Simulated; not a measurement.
Records of electronic-structure calculations.

```
Gap series from Fe(100) / 4.0 Å vacuum / Fe(100)
1.0
     2.86650    0.00000    0.00000
     0.00000    2.86650    0.00000
     0.00000    0.00000   63.86400
Fe
34
Direct
  0.00000 0.00000 0.10961
  0.50000 0.50000 0.13205
  0.00000 0.00000 0.15449
  0.50000 0.50000 0.17693
  0.00000 0.00000 0.19938
  0.50000 0.50000 0.22182
  0.00000 0.00000 0.24426
  0.50000 0.50000 0.26670
  0.00000 0.00000 0.28915
  0.50000 0.50000 0.31159
  0.00000 0.00000 0.33403
  0.50000 0.50000 0.35647
  0.00000 0.00000 0.37891
  0.50000 0.50000 0.40136
  0.00000 0.00000 0.42380
  0.50000 0.50000 0.44624
  0.00000 0.00000 0.46868
  0.00000 0.00000 0.53132
  0.50000 0.50000 0.55376
  0.00000 0.00000 0.57620
  0.50000 0.50000 0.59864
  0.00000 0.00000 0.62109
  0.50000 0.50000 0.64353
  0.00000 0.00000 0.66597
  0.50000 0.50000 0.68841
  0.00000 0.00000 0.71085
  0.50000 0.50000 0.73330
  0.00000 0.00000 0.75574
  0.50000 0.50000 0.77818
  0.00000 0.00000 0.80062
  0.50000 0.50000 0.82307
  0.00000 0.00000 0.84551
  0.50000 0.50000 0.86795
  0.00000 0.00000 0.89039
# method: plane-wave DFT, PBE, PAW files, collinear spin; density and current solved under bias between two reservoirs (Landauer), atoms on ideal sites (and 2 further levels or steps)
# program: unnamed code
# settings of one run: cutoff 420 eV, 7×7×1 k-mesh, Fermi-Dirac occupations, smearing width 0.1 eV, left face Fe(100), right face Fe(100), gap 4 A, plane to plane, starting moments on Fe, summing to 102 μB
# cost: 2 runs, 47 min in all on 4 threads of Intel Xeon 6975P-C (Granite Rapids), shared host (the runs of this entry)
# notes: The run is spin-polarised, with a total moment of 80.46 μB a cell (absolute 84.49). The program’s warnings: xc potential rough in thin density. That is far under a work function; overlap of the surface potentials can’t be assumed to explain it, and resonant states of the two faces may carry the current. One magnetic start was tried, and the two spins conduct in parallel without mixing.
# I/V at 0.4 V, gap 4 Å: 0.1961 G0 per cell
# I/V at 0.4 V, gap 5.5 Å: 0.03569 G0 per cell
# decay constant β between the two widest gaps: 1.14 Å⁻¹
# apparent barrier ħ²β²/8m from the widest gaps: 1.23 eV
```

[Logs are printed without paths, hosts, clocks, repeated set-up lines and the standing remarks that a program may print on its own settings, such as how far it seeks lower states.]

[Hosts, paths, dates, database ids (printed as entryN), source tags and the programs' standing remarks are cut or masked in the printed files.]
